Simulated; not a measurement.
### Structural relaxation of C(111) slab, H on both faces (192 atoms)

The cell holds 192 atoms: 160 C and 32 H. Cell: a = 10.089 Å, b = 10.089 Å, c = 22.932 Å, α = 90.0°, β = 90.0°, γ = 120.0°. It derives from C (diamond-structure). diamond-structure C (a = 3.567 A), (111) slab of 10 atomic planes, 4 x 4 surface cells, H on the broken bonds of both faces, 12 A of vacuum; displaced by a Gaussian of 0.02 A; then relaxed. Regions: slab, 160 atoms (160 C); hydrogen, 32 atoms (32 H). Vacuum lies along c.

* method: Kohn-Sham DFT, PBE+D4, PAW (set soft_2), plane waves
* program: unnamed code
* settings of one run: cutoff 420 eV, 1×1×1 k-mesh, Gaussian occupations, smearing width 0.05 eV, threads 4, repeats 1×1×1
* cost: 3 runs, 3.1 min in all on 4 threads of Arm Neoverse V2, shared host (the runs of this entry)
* notes: One k-point samples the zone, so gaps and level spacings can miss the band edges. The program’s warnings: xc potential rough in thin density.
* energy change in the relaxation: -26.02 meV/atom
* r.m.s. displacement: 0.039 Å
* largest displacement: 0.103 Å
* free energy per atom: -211.8432 eV/atom
* r.m.s. force component: 0.00751 eV/Å
* spacing of highest filled and lowest empty level: 2.792 eV
* potential in mid-vacuum, over the Fermi level: 2.204 eV
* wall time of the 3 DFT runs: 3.1 min

Relaxation lowers the energy by 26.0 meV/atom and moves atoms by 0.039 Å r.m.s.; the r.m.s. force component goes from 0.99 to 0.0075 eV/Å, and the gap from 2.57 to 2.79 eV. By the final cutoffs no bond was broken or made. The r.m.s. move is of the size of the random displacements put into the start (0.035 Å r.m.s. in three dimensions). From the first step to the last the energy fell by 4.996 eV, and the largest move was 0.10 Å (C159).

[Hosts, paths, dates, database ids (printed as entryN), source tags and the programs' standing remarks are cut or masked in the printed files.]
